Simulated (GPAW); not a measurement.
Planning a run of GPAW 26.7.0 on AlGa3N4 (ordered alloy, eight atoms, wurtzite) (Pm). The input:

```python
import json
import numpy as np
from gpaw.mpi import world
from ase import Atoms
from gpaw import GPAW, PW, FermiDirac

atoms = Atoms(['Al', 'Ga', 'Ga', 'Ga', 'N', 'N', 'N', 'N'],
    cell=[[3.1585634771, 0.0000000000, 0.0000000000],
      [-3.1585634771, 5.4693784117, -0.0009849895],
      [0.0000000000, -0.0009275997, 5.1349167754]],
    scaled_positions=[[0.3324419969, 0.3324419969, 0.9988032318],
      [0.3341356738, 0.8341356738, 0.9995671744],
      [0.6691990047, 0.1691990047, 0.5009842990],
      [0.6642992299, 0.6642992299, 0.5002764587],
      [0.3322812225, 0.3322812225, 0.3647301420],
      [0.3342806902, 0.8342806902, 0.3794573715],
      [0.6762620233, 0.1762620233, 0.8833870198],
      [0.6570919349, 0.6570919349, 0.8807667762]],
    pbc=(True, True, True))
calc = GPAW(mode=PW(600),
    xc='LDA',
    kpts={'size': (9, 9, 6), 'gamma': True},
    occupations=FermiDirac(0.001),
    nbands=-10,
    convergence={'density': 1e-6, 'bands': -3},
    maxiter=100,
    txt='gs.txt')
atoms.calc = calc
res = {'energy': atoms.get_potential_energy()}
kpts = calc.get_ibz_k_points()
res['kpts'] = kpts
res['eigenvalues'] = [calc.get_eigenvalues(kpt=k) for k in range(len(kpts))]
res['n_electrons'] = calc.get_number_of_electrons()
calc.write('gs.gpw')

if world.rank == 0:
    with open('result.json', 'w') as f:
        json.dump(res, f, default=lambda x: x.tolist())
```

```sh
mpirun -n 8 gpaw python run.py
```

Estimate wall time and host memory on 8 MPI ranks of Arm Neoverse V2, shared host.

It took 60 s; on shared hardware allow 30 s to 2 min. Peak host memory was 1.9 GiB.

[Paths, hosts, dates, memory and timing lines, banners, echoed tables and standing remarks are left out of the program output.]

[Logs are printed without paths, hosts, clocks, repeated set-up lines and the standing remarks that a program may print on its own settings, such as how far it seeks lower states.]

[Runs of the session that timed out or met a known fault of the program may be left out.]

[Hosts, paths, dates, database ids (printed as entryN), source tags and the programs' standing remarks are cut or masked in the printed files.]
